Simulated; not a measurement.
# Calculated records

### Structural relaxation of random alloy of the polar orthorhombic (Pca2_1) HfO2 with Si on Hf sites line, x = 0.125 (96 atoms)

The cell holds 96 atoms: 28 Hf, 64 O and 4 Si. Cell: a = 10.609 Å, b = 10.060 Å, c = 10.165 Å, α = 89.7°, β = 88.1°, γ = 89.3°. It derives from HfO2 (polar orthorhombic (Pca2_1) HfO2 with Si on Hf sites) and SiO2, repeated 2×2×2. polar orthorhombic (Pca2_1) HfO2 with Si on Hf sites: 96 atoms, 4 of 32 Hf sites given to Si at random, cell and internal coordinates interpolated linearly between the end members (Vegard's rule), displaced by a Gaussian of 0.02 Å. Lattice constants are starting values near those of PBE; then relaxed.

* method: Kohn-Sham DFT, PBE, PAW (set soft_2), plane waves (and 3 further levels or steps)
* program: unnamed code
* settings of one run: cutoff 420 eV, 2×2×2 k-mesh, Fermi-Dirac occupations, smearing width 0.025 eV, threads 5, repeats 1×1×1, PAW set soft 2
* cost: 8 runs, 3.4 min in all on 1 × NVIDIA H100 80GB HBM3 with 5 threads of AMD EPYC 7R13 (Zen 3), shared host (the runs of this entry)
* notes: Between filled and empty levels lie 4.30 eV (on the run’s k-points); a semilocal functional tends to put such gaps too low. The host structure and its lattice constant were typed by rule, without a check against the phase diagram. Spin–orbit coupling is left out, which matters for the levels of the heavy elements.
* energy change in the relaxation: -163.7 meV/atom
* r.m.s. displacement: 0.508 Å
* largest displacement: 1.1 Å
* free energy per atom: -4991.8407 eV/atom
* density: 9.395 g/cm³
* pressure: 0.008015 GPa
* r.m.s. force component: 0.00339 eV/Å
* spacing of highest filled and lowest empty level: 4.295 eV
* wall time of the 8 DFT runs: 3.4 min

Relaxation lowers the energy by 164 meV/atom and moves atoms by 0.51 Å r.m.s.; the r.m.s. force component goes from 0.84 to 0.0034 eV/Å. Displacements are taken in the final cell, so they leave out its strain. By the final cutoffs 13 of 204 bonded pairs parted and 29 joined. The cell grew by 2.9 % in volume.

[Hosts, paths, dates, database ids (printed as entryN), source tags and the programs' standing remarks are cut or masked in the printed files.]
